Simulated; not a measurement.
# The stack of graphene under Cl-CC-Cl chair, shifted by two thirds of the diagonal under a gate, part 3 of 4

Wanted: Fermi level and gate voltage of the stack of graphene under Cl-CC-Cl chair, shifted by two thirds of the diagonal as it is charged.

Plane-wave DFT, PBE-D3(BJ), built-in PAW.

So far. Step 5 (Gated layer, added electrons -0.5×10¹³ per cm²): Against the uncharged case this takes -0.30 V.

**6. Gated layer, added electrons 2×10¹³ per cm²**

input.yaml

```yaml
crystal:
  lattice:
    - [2.6868951133, 0.0, 0.0]
    - [-1.3434475566, 2.3269194254, 0.0]
    - [0.0, 0.0, 44.490489245]
  atoms:
    - { symbol: C, position: [0.6666666667, 0.3333333333, 0.4191907151] }
    - { symbol: C, position: [0.3333333333, 0.6666666667, 0.4191938192] }
    - { symbol: Cl, position: [0.3333333333, 0.6666666667, 0.4909728134] }
    - { symbol: C, position: [0.3333333333, 0.6666666667, 0.5303274908] }
    - { symbol: C, position: [0.0, 0.0, 0.5413242944] }
    - { symbol: Cl, position: [0.0, 0.0, 0.5808092849] }
  periodic: [true, true, false]
  symmetry: { detect: true }
total_charge: -0.012504
kpoints:
  mp_grid: { grid: [114, 114, 1] }
  band_path:
    path: [[0, 0, 0], [0.5, 0, 0], [0.33333333, 0.33333333, 0], [0, 0, 0]]
    npoints: 16
hamiltonian:
  xc: pbe
  dispersion: d3bj
scf:
  occupations: { method: fermi_dirac, width: 0.02585 }
  convergence: { dr2_threshold: 1.0e-10 }
output:
  forces: true
  eigenvalues: true
  write_potential: true
  write_density: true
  volumetric_format: npy
external_charges:
  - { charge: 0, barrier: 10, axis: 3, height: 28.34, sigma: 0.25 }
  - { charge: 0.012504, axis: 3, height: 29.84, sigma: 0.33 }
```

The run is started by

```console
$ dft run input.yaml --threads 4 --pin off --max-ram 12288MiB --backend cpu --events-out ev --progress --plain --runs-dir out
```

Numbers of over 12 decimals in the logs are rounded to 6 here.

The program printed:

```text
[...]
Crystal: 6 atoms, lattice volume = 278.163 Å³
Basis set: ecut = 420 eV, 5507 PW (Γ), exchange–correlation on 36×36×600 points (8 copies of the dense FFT grid, shifted against one another)
Bands: 22, of which v1, the nominal top of the filled ones, is band 15 counted from 1 (14 counted from 0)
Symmetry: 6 space group operations
[...]
k-points: 1141 of 12996 (time reversal used)
[...]
--- Band table (eV; the first three rows and the last of 1141) ---
  k-point 0: bands = [... 11 lower, -3.7283, -3.7283, -2.6538, -2.6538, -2.6516, 0.0293, 0.5484, 0.9730, ... 3 higher]
  k-point 1: bands = [... 11 lower, -3.7369, -3.7295, -2.6733, -2.6556, -2.6383, 0.0321, 0.5539, 0.9724, ... 3 higher]
  k-point 2: bands = [... 11 lower, -3.7624, -3.7332, -2.7038, -2.6610, -2.6261, 0.0404, 0.5700, 0.9712, ... 3 higher]
  k-point 1140: bands = [... 11 lower, -8.7275, -8.6401, -8.5822, -3.5063, -3.4894, 0.3525, 0.6941, 1.4862, ... 3 higher]
[key lines of the parts left out:]
SCF converged after 14 iterations
Free energy (F): -3159.185735 eV
Fermi energy:    -2.763903 eV
```

Elapsed: 4.9 min, on 4 threads of Arm Neoverse V1, shared host; peak memory 5 GiB.

The electronic bands at the labelled points (eV, zero at the Fermi level):

```
  point  band 12  band 13  band 14  band 15  band 16  band 17  band 18  band 19
      Γ    -0.96    -0.96     0.11     0.11     0.11     2.79     3.31     3.74
halfway    -4.69    -4.01    -1.86    -0.93     1.24     2.22     3.46     4.92
      M    -6.36    -2.67    -2.61    -1.75     0.71     1.86     2.54     2.86
halfway    -6.72    -4.41    -3.60    -2.13     0.48     2.80     3.10     4.32
      K    -5.96    -5.88    -5.82    -0.74    -0.73     3.12     3.46     4.25
halfway    -4.73    -4.63    -2.75    -2.09     1.62     2.82     4.24     4.57
      Γ    -0.96    -0.96     0.11     0.11     0.11     2.79     3.31     3.74
```

Against the uncharged case this takes +1.18 V.

**7. Gated layer, added electrons -2×10¹³ per cm²**

input.yaml: that of step 6 with these lines changed.

```diff
@@ -14,3 +14,3 @@
   symmetry: { detect: true }
-total_charge: -0.012504
+total_charge: 0.012504
 kpoints:
@@ -34,2 +34,2 @@
   - { charge: 0, barrier: 10, axis: 3, height: 28.34, sigma: 0.25 }
-  - { charge: 0.012504, axis: 3, height: 29.84, sigma: 0.33 }
+  - { charge: -0.012504, axis: 3, height: 29.84, sigma: 0.33 }
```

The program printed:

```text
[...]
Crystal: 6 atoms, lattice volume = 278.163 Å³
Basis set: ecut = 420 eV, 5507 PW (Γ), exchange–correlation on 36×36×600 points (8 copies of the dense FFT grid, shifted against one another)
Bands: 21, of which v1, the nominal top of the filled ones, is band 15 counted from 1 (14 counted from 0)
Symmetry: 6 space group operations
[...]
k-points: 1141 of 12996 (time reversal used)
[...]
--- Band table (eV; the first three rows and the last of 1141) ---
  k-point 0: bands = [... 11 lower, -4.8360, -4.8360, -3.7754, -3.7754, -3.6693, -0.9688, -0.5630, -0.1360, ... 2 higher]
  k-point 1: bands = [... 11 lower, -4.8445, -4.8372, -3.7860, -3.7772, -3.6649, -0.9661, -0.5573, -0.1367, ... 2 higher]
  k-point 2: bands = [... 11 lower, -4.8698, -4.8408, -3.8153, -3.7826, -3.6539, -0.9583, -0.5408, -0.1380, ... 2 higher]
  k-point 1140: bands = [... 11 lower, -9.7983, -9.7547, -9.7230, -4.6869, -4.6706, -0.6748, -0.4403, 0.4060, ... 2 higher]
[key lines of the parts left out:]
SCF converged after 13 iterations
Free energy (F): -3159.124986 eV
Fermi energy:    -3.949729 eV
```

The job ended after 4.7 min (4 threads; peak memory 4.9 GiB).

Against the uncharged case this takes -1.19 V.

**8. Gated layer, added electrons 6×10¹³ per cm²**

input.yaml: that of step 7 with these lines changed.

```diff
@@ -14,3 +14,3 @@
   symmetry: { detect: true }
-total_charge: 0.012504
+total_charge: -0.037513
 kpoints:
@@ -29,2 +29,3 @@
   eigenvalues: true
+  dos: { projected: true, e_range: [-3, 3], de: 0.01 }
   write_potential: true
@@ -32,4 +33,5 @@
   volumetric_format: npy
+  elf: true
 external_charges:
   - { charge: 0, barrier: 10, axis: 3, height: 28.34, sigma: 0.25 }
-  - { charge: -0.012504, axis: 3, height: 29.84, sigma: 0.33 }
+  - { charge: 0.037513, axis: 3, height: 29.84, sigma: 0.33 }
```

The program printed:

```text
[...]
Crystal: 6 atoms, lattice volume = 278.163 Å³
Basis set: ecut = 420 eV, 5507 PW (Γ), exchange–correlation on 36×36×600 points (8 copies of the dense FFT grid, shifted against one another)
Bands: 22, of which v1, the nominal top of the filled ones, is band 15 counted from 1 (14 counted from 0)
Symmetry: 6 space group operations
[...]
k-points: 1141 of 12996 (time reversal used)
[...]
--- Band table (eV; the first three rows and the last of 1141) ---
  k-point 0: bands = [... 11 lower, -2.6590, -2.6590, -1.6810, -1.5611, -1.5611, 0.9728, 1.6447, 2.0588, ... 3 higher]
  k-point 1: bands = [... 11 lower, -2.6677, -2.6603, -1.6810, -1.5672, -1.5628, 0.9757, 1.6500, 2.0582, ... 3 higher]
  k-point 2: bands = [... 11 lower, -2.6935, -2.6639, -1.6828, -1.5836, -1.5682, 0.9843, 1.6656, 2.0570, ... 3 higher]
  k-point 1140: bands = [... 11 lower, -7.6847, -7.5523, -7.4716, -2.3689, -2.3516, 1.3532, 1.7971, 2.5363, ... 3 higher]
[key lines of the parts left out:]
SCF converged after 13 iterations
Free energy (F): -3159.191357 eV
Fermi energy:    -1.626855 eV
```

Wall time 4.8 min (4 threads); peak memory 5 GiB.

Against the uncharged case this takes +3.46 V.

**9. Gated layer, added electrons -6×10¹³ per cm²**

input.yaml: that of step 8 with these lines changed.

```diff
@@ -14,3 +14,3 @@
   symmetry: { detect: true }
-total_charge: -0.037513
+total_charge: 0.037513
 kpoints:
@@ -36,2 +36,2 @@
   - { charge: 0, barrier: 10, axis: 3, height: 28.34, sigma: 0.25 }
-  - { charge: 0.037513, axis: 3, height: 29.84, sigma: 0.33 }
+  - { charge: -0.037513, axis: 3, height: 29.84, sigma: 0.33 }
```

The program printed:

```text
[...]
Crystal: 6 atoms, lattice volume = 278.163 Å³
Basis set: ecut = 420 eV, 5507 PW (Γ), exchange–correlation on 36×36×600 points (8 copies of the dense FFT grid, shifted against one another)
Bands: 21, of which v1, the nominal top of the filled ones, is band 15 counted from 1 (14 counted from 0)
Symmetry: 6 space group operations
[...]
k-points: 1141 of 12996 (time reversal used)
[...]
--- Band table (eV; the first three rows and the last of 1141) ---
  k-point 0: bands = [... 11 lower, -5.9595, -5.9595, -4.9018, -4.9018, -4.7151, -2.0101, -1.6654, -1.2543, ... 2 higher]
  k-point 1: bands = [... 11 lower, -5.9680, -5.9607, -4.9115, -4.9036, -4.7115, -2.0075, -1.6596, -1.2556, ... 2 higher]
  k-point 2: bands = [... 11 lower, -5.9932, -5.9643, -4.9393, -4.9090, -4.7020, -1.9998, -1.6429, -1.2581, ... 2 higher]
  k-point 1140: bands = [... 11 lower, -10.8828, -10.8731, -10.8655, -5.8710, -5.8553, -1.7193, -1.5812, -0.6880, ... 2 higher]
[key lines of the parts left out:]
SCF converged after 13 iterations
Free energy (F): -3159.008280 eV
Fermi energy:    -5.139579 eV
```

Run time: 4.8 min. Hardware: 4 threads; peak memory 4.9 GiB.

Against the uncharged case this takes -3.56 V.

**10. The series together**

This step: plane-wave DFT, PBE-D3(BJ), built-in PAW; charging by gates.

The potential behind each gate is read from every run and counted from the uncharged case.

Voltage on the gate against the layer's Fermi level, from the uncharged case. Gate voltage against added electrons:

```
added electrons (10¹³ per cm²)  gate voltage (V)
                         -6.00             -3.56
                         -2.00             -1.19
                         -0.50            -0.296
                          0.00                 0
                          0.50             0.296
                          2.00              1.18
                          6.00              3.46
```

Charge step over voltage step between neighbouring densities. Table of total capacitance by added electrons:

```
added electrons (10¹³ per cm²)  total capacitance (µF/cm²)
                         -4.00                        2.70
                         -1.25                        2.70
                         -0.25                        2.70
                          0.25                        2.71
                          1.25                        2.71
                          4.00                        2.82
```

Work function of the face away from the gate. The work function of the far face stays at 4.28 eV for added electrons from -6 to 6 × 1e13 /cm².

By hand: 10¹³ electrons per cm² are 0.001 e/Å², which by Gauss's law end a field of 0.181 V/Å. At 6×10¹³ holes per cm² the field towards a gate is 1.086 V/Å, which over the 4 Å from the outer atoms would drop 4.34 V; the run needs 3.56 V.

**11. Relaxing the charged layer, added electrons -6×10¹³ per cm²**

This step: plane-wave DFT, PBE-D3(BJ), built-in PAW.

The charged layer is pulled towards the gate and its bonds change, so the atoms are relaxed with one height held.

input.yaml, the sections that differ from step 9:

```yaml
kpoints:
  mp_grid: { grid: [24, 24, 1] }
scf:
  occupations: { method: fermi_dirac, width: 0.05 }
  convergence: { dr2_threshold: 1.0e-09 }
relax:
  f_tol: 0.003
  max_steps: 50
  constraints: [{ site: 3, fix: z }]
output:
  write_potential: true
  write_density: true
  volumetric_format: npy
# crystal, total_charge, hamiltonian, external_charges: as in step 9
```

The program printed:

```text
[...]
Crystal: 6 atoms, lattice volume = 278.163 Å³
Basis set: ecut = 420 eV, 5507 PW (Γ), exchange–correlation on 36×36×600 points (8 copies of the dense FFT grid, shifted against one another)
Bands: 21, of which v1, the nominal top of the filled ones, is band 15 counted from 1 (14 counted from 0)
Symmetry: 6 space group operations
[...]
k-points: 61 of 576 (time reversal used)
[...]
SCF iter   1: F=—  HF=-3160.143568 eV  |F-HF|=—  |Δ(HF+E_count)|=         —  Δρ=3.74e-2  dr2=9.93e0  ethr=3.10e-3  ⟨swp⟩=14.6  Hψ=13120  notcnv=0  defer=13
[...]
SCF iter  12: F=-3159.010321 eV  HF=-3159.010321 eV  |F-HF|=3.31e-8  |Δ(HF+E_count)|=  7.23e-10  Δρ=4.36e-7  dr2=4.53e-10  ethr=3.34e-12  ⟨swp⟩=11.2  Hψ=13163  notcnv=0
SCF 1 converged in 12 iterations: F = -3159.010321 eV  dr2 = 4.53e-10
[...]
relax step   1: F+E_penalty+E_count = -3159.01032067 eV  Δ(F+E_penalty+E_count) = +0.000e0 eV  max|allowed force component| = 1.444e-1 eV/Å  Δτ_max = 0.0000 Å  (12 SCF iters, accepted)
[...]
SCF iter   8: F=-3159.010570 eV  HF=-3159.010570 eV  |F-HF|=3.07e-9  |Δ(HF+E_count)|=   1.83e-8  Δρ=3.61e-7  dr2=4.54e-10  ethr=3.34e-12  ⟨swp⟩=11.1  Hψ=12592  notcnv=0
SCF 2 converged in 8 iterations: F = -3159.010570 eV  dr2 = 4.54e-10
relax step   2: F+E_penalty+E_count = -3159.01057040 eV  Δ(F+E_penalty+E_count) = -2.497e-4 eV  max|allowed force component| = 8.219e-2 eV/Å  Δτ_max = 0.0121 Å  (8 SCF iters, accepted)
SCF iter   1: F=—  HF=-3159.011032 eV  |F-HF|=—  |Δ(HF+E_count)|=         —  Δρ=6.23e-4  dr2=1.13e-3  ethr=3.01e-5  ⟨swp⟩=3.1  Hψ=3433  notcnv=0  defer=79
[...]
SCF iter   8: F=-3159.010714 eV  HF=-3159.010714 eV  |F-HF|=1.27e-9  |Δ(HF+E_count)|=   3.25e-8  Δρ=4.41e-7  dr2=9.77e-10  ethr=3.34e-12  ⟨swp⟩=11.5  Hψ=12762  notcnv=0
SCF 3 converged in 8 iterations: F = -3159.010714 eV  dr2 = 9.77e-10
relax step   3: F+E_penalty+E_count = -3159.01071421 eV  Δ(F+E_penalty+E_count) = -1.438e-4 eV  max|allowed force component| = 1.512e-2 eV/Å  Δτ_max = 0.0096 Å  (8 SCF iters, accepted)
[...]
relax step   4: F+E_penalty+E_count = -3159.01072642 eV  Δ(F+E_penalty+E_count) = -1.221e-5 eV  max|allowed force component| = 5.506e-3 eV/Å  Δτ_max = 0.0061 Å  (8 SCF iters, accepted)
SCF iter   1: F=—  HF=-3159.010776 eV  |F-HF|=—  |Δ(HF+E_count)|=         —  Δρ=3.47e-5  dr2=2.89e-6  ethr=1.02e-7  ⟨swp⟩=2.4  Hψ=2951  notcnv=0  defer=78
[...]
SCF iter   5: F=-3159.010728 eV  HF=-3159.010728 eV  |F-HF|=1.04e-9  |Δ(HF+E_count)|=   2.75e-9  Δρ=4.55e-7  dr2=9.17e-10  ethr=3.34e-12  ⟨swp⟩=12.7  Hψ=12970  notcnv=0
SCF 5 converged in 5 iterations: F = -3159.010728 eV  dr2 = 9.17e-10
relax step   5: F+E_penalty+E_count = -3159.01072761 eV  Δ(F+E_penalty+E_count) = -1.189e-6 eV  max|allowed force component| = 1.026e-4 eV/Å  Δτ_max = 0.0007 Å  (5 SCF iters, accepted)
[...]
the band table was solved once a step of the walk had ended and its energy, with any forces and stress, was formed, with the checks that follow a solve (13498 applications of the Hamiltonian). They found nothing against the state; the energy, forces and stress were not computed again (output.eigenvalues in the input reference)
[...]
SCF converged after 5 iterations
Free energy (F): -3159.010728 eV
[...]
Internal energy: -3159.006745 eV  (E = F + TS)
E sigma→0 (E₀):  -3159.008736 eV
Entropy (-TS):   -0.003983 eV (-0.664 meV/atom)
Fermi energy:    -5.146228 eV
[...]
--- Forces (eV/Å), atoms and charges each counted from 1 ---
  atom   1  C     -0.00000000     0.00000000     0.00005409
  atom   2  C      0.00000000    -0.00000000     0.00003648
  atom   3  Cl    -0.00000000     0.00000000     0.00010259
  atom   4  C     -0.00000000     0.00000000    -0.01060767
  atom   5  C      0.00000000    -0.00000000    -0.00000016
  atom   6  Cl     0.00000000     0.00000000    -0.00003362
  external charge   1     0.00000000     0.00000000     0.03081966
  external charge   2     0.00000000     0.00000000    -0.02036589
  max |Σ_I F_I| component, the external charges' with the atoms': 5.48e-6 eV/Å
--- Band table (eV; the first three rows and the last of 61) ---
  k-point 0: bands = [... 11 lower, -5.9824, -5.9824, -4.9122, -4.9122, -4.7000, -2.0186, -1.6716, -1.2581, ... 2 higher]
  k-point 1: bands = [... 11 lower, -6.1674, -6.0096, -5.1044, -4.9524, -4.6427, -1.9658, -1.5654, -1.2557, ... 2 higher]
  k-point 2: bands = [... 11 lower, -6.6674, -6.0937, -5.6002, -5.0680, -4.5209, -1.8828, -1.5186, -1.0878, ... 2 higher]
  k-point 60: bands = [... 11 lower, -10.8956, -10.8806, -10.8798, -5.8494, -5.8336, -1.6740, -1.5954, -0.7117, ... 2 higher]
--- Relaxed structure (5 steps of the walk, 5 accepted, 0 SCFs on fresh bases) ---
  F+E_penalty+E_count = -3159.01072761 eV   max|allowed force component| = 1.026e-4 eV/Å
  cell:  # Å, volume = 278.1629 Å³
    - [2.686895, -2.8867561574688642e-11, 0.0]
    - [-1.343448, 2.326919, 0.0]
    - [0.0, 0.0, 44.490489245]
  atoms:
    - { symbol: C, position: [0.666667, 0.333333, 0.419015] }
    - { symbol: C, position: [0.333333, 0.666667, 0.419017] }
    - { symbol: Cl, position: [0.333333, 0.666667, 0.490956] }
    - { symbol: C, position: [0.333333, 0.666667, 0.5303274908] }
[...]
```

It took 41 s on 4 threads; peak memory 0.68 GiB.

Relaxation path:

```
step  energy less that of the first step (eV)  largest force component (eV/Å)
   1                                   0.0000                          0.1444
   2                                  -0.0002                          0.0822
   3                                  -0.0004                          0.0151
   4                                  -0.0004                          0.0055
   5                                  -0.0004                          0.0001
```

The run keeps the 6 symmetry operations that it works with, so distortions that break them were not tested.

Final coordinates:

```cif
data_structure
_symmetry_space_group_name_H-M 'P 1'
_symmetry_Int_Tables_number 1
_cell_length_a 2.6869
_cell_length_b 2.6869
_cell_length_c 44.4905
_cell_angle_alpha 90.000
_cell_angle_beta 90.000
_cell_angle_gamma 120.000
_cell_volume 278.16
loop_
_atom_site_label
_atom_site_type_symbol
_atom_site_fract_x
_atom_site_fract_y
_atom_site_fract_z
_atom_site_occupancy
C1 C 0.66667 0.33333 0.41901 1
C2 C 0.33333 0.66667 0.41902 1
Cl3 Cl 0.33333 0.66667 0.49096 1
C4 C 0.33333 0.66667 0.53033 1
C5 C 0.00000 0.00000 0.54138 1
Cl6 Cl 0.00000 0.00000 0.58073 1
```

This step gave:

```yaml
energy_at_zero_smearing: -3159.0087 eV
potential_beyond_the_upper_barrier_and_gate_less_the_barrier_from_the_fermi_level: 5.974 eV
```

The relaxation took 5 steps and lowered the energy by 4.1e-4 eV; the largest force on the free atoms ends at 1.0e-4 eV/Å.

(Part 3 of 4 ends here.)

[Logs are printed without paths, hosts, clocks, repeated set-up lines and the standing remarks that a program may print on its own settings, such as how far it seeks lower states.]

[Hosts, paths, dates, database ids (printed as entryN), source tags and the programs' standing remarks are cut or masked in the printed files.]

[Maps of the electrostatic potential energy from the program leave out the sawtooth potential of an applied field or a dipole correction, so their vacuum need not be flat; planar profiles and work functions include it.]
